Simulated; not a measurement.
# arsenene 3 layers, AB: dipole of the cell against applied field, fitted and tested on a withheld row

System: arsenene 3 layers, AB, 6 As in the cell. Cell as run: a = 3.635, b = 3.635, c = 27.917 Å, angles 90.0, 90.0, 120.0°, 6 atoms. From the study “3-layer arsenene (AB) in a perpendicular field”.

Method: plane-wave DFT, PBE-D3(BJ), built-in PAW; response to a field along the normal, atoms held. The program's warnings: xc potential rough in thin density. There is no gap over 0.03 eV, with or without the field. Spin-orbit coupling is left out.

Results; the value marked ? is withheld:

| applied field (V/Å) | dipole of the cell (e·Å) |
| --- | --- |
| -0.4 | -0.3100 |
| -0.3 | -0.2331 |
| -0.2 | -0.1566 |
| -0.1 | -0.0804 |
| -0.05 | -0.0424 |
| 0 | -0.0045 |
| 0.05 | 0.0334 |
| 0.1 | 0.0712 |
| 0.2 | 0.1467 |
| 0.3 | 0.2222 |
| 0.4 | ? |

**Question.** Choose a law, fit it, and give the withheld dipole of the cell (applied field = 0.4 V/Å).

**Law.** In a weak field the induced dipole is proportional to the field, so the points should lie on a straight line whose intercept is the permanent dipole. In symbols, p = c0 + c1 F, with dipole of the cell in e·Å.

**Fit.** Least squares on 10 rows: the means are -0.04 for F and -0.03535 for the value; the sums about the means are Sxx = 0.429 and Sxy = 0.32606. So c1 = Sxy/Sxx = 0.760047 and c0 = -0.03535 − c1 × (-0.04) = -0.0049481.

| applied field (V/Å) | computed | fit | computed − fit |
| --- | --- | --- | --- |
| -0.4 | -0.3100 | -0.30897 | -0.00103 |
| -0.3 | -0.2331 | -0.23296 | -0.00014 |
| -0.2 | -0.1566 | -0.15696 | 0.00036 |
| -0.1 | -0.0804 | -0.08095 | 0.00055 |
| -0.05 | -0.0424 | -0.04295 | 0.00055 |
| 0 | -0.0045 | -0.00495 | 0.00045 |
| 0.05 | 0.0334 | 0.03305 | 0.00035 |
| 0.1 | 0.0712 | 0.07106 | 0.00014 |
| 0.2 | 0.1467 | 0.14706 | -0.00036 |
| 0.3 | 0.2222 | 0.22307 | -0.00087 |

The slope, 0.76 e Å²/V, is the response of the cell; times 14.40 eV Å it is a polarisability volume α of 10.9 Å³. Over the cell's area of 11.44 Å², 4πα/A = 12 Å, which in a slab model is d (1 − 1/ε).

**Prediction.** At applied field = 0.4 V/Å the law predicts 0.29907 e·Å. The computed value is 0.2977 e·Å, 0.00137 below the prediction (0.5 % of it). The row lies beyond the fitted rows, so this is an extrapolation. The miss is 2.5 times the rms residual of the fit, 0.00055.

Wall times in the study that this comes from, which may hold more runs than are used here (PBE-D3(BJ), As, 6 atoms, k-mesh 18×18×1, cutoff 420 eV), all on 4 threads of Intel Xeon at 2.50GHz (Skylake/Cascade Lake), shared host:

| run | runs | wall time |
| --- | --- | --- |
| SCF, bands and DOS | 1 | 47 s |
| SCF and bands | 10 | 46 to 52 s each |

[Hosts, paths, dates, database ids (printed as entryN), source tags and the programs' standing remarks are cut or masked in the printed files.]

[Maps of the electrostatic potential energy from the program leave out the sawtooth potential of an applied field or a dipole correction, so their vacuum need not be flat; planar profiles and work functions include it.]
